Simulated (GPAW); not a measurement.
rock-salt (TiC)₁₋ₓ(ZrC)ₓ at x = 0.875: the C K absorption edge. The cell holds 16 atoms: 7 Zr, 8 C and 1 Ti. Cell: a = 6.581 Å, b = 6.581 Å, c = 6.581 Å, α = 60.0°, β = 60.0°, γ = 60.0°. 16-atom rock-salt cell, 7 of 8 Ti sites taken by Zr at random, lattice constants typed for the ends and interpolated (Vegard), atoms relaxed. The calculation used X-ray absorption from dipole matrix elements to empty bands, plane-wave PAW LDA (and 2 further levels or steps) in GPAW 26.7.0, with absorber element C, edge K, core hole XCH, cutoff 500 eV, 4×4×4 k-mesh, smearing width 0.1 eV, charge keyword -1 e, hole distance 6.581 Å, k mesh spectrum 6×6×6, empty bands 145, core width tabulated 0.0868 eV in one of its runs. The absorber and edge are C K, atom 2 of the ground-state input (counted from 1) and the surroundings are 1 Ti at 2.28 Å, 4 Zr at 2.33 Å and 1 Zr at 2.37 Å (distorted octahedral). The highest intensity below 16 eV is 4.1 eV above the zero, height 1.87 and the photon energy of the zero, with the added terms is 278.2 eV (raw 284.9 eV; LDA puts this hole about 3 eV below PBE, itself good to a few eV). It took 6 runs, 42 min in all on 4 MPI ranks of Arm Neoverse V2, shared host (the runs of this entry). The C K edge of atom 2, with 1 Ti at 2.28 Å, 4 Zr at 2.33 Å and 1 Zr at 2.37 Å (distorted octahedral), has its highest intensity of the first 16 eV at 4.1 eV above the zero, near 282 eV in photon energy (LDA puts this hole about 3 eV below PBE, itself good to a few eV), 1.9 times the mean level of the first 20 eV (Gaussian full width 0.9 eV up to 4 eV, rising linearly to 3.5 eV at 25 eV). At the C K edge of atom 2 polarisation matters most near 3.7 eV, where the curves differ by 2.2 on this scale.

[Hosts, paths, dates, database ids (printed as entryN), source tags and the programs' standing remarks are cut or masked in the printed files.]

[Lists of maxima count a maximum above −3 eV only where it reaches 4 % of the highest in the window and stands out from its surroundings by 2 % of it (1.5 % where it reaches 55 %); shoulders and weaker maxima are passed over, and of the rest the first, up to two pre-edge ones and the few strongest are named.]
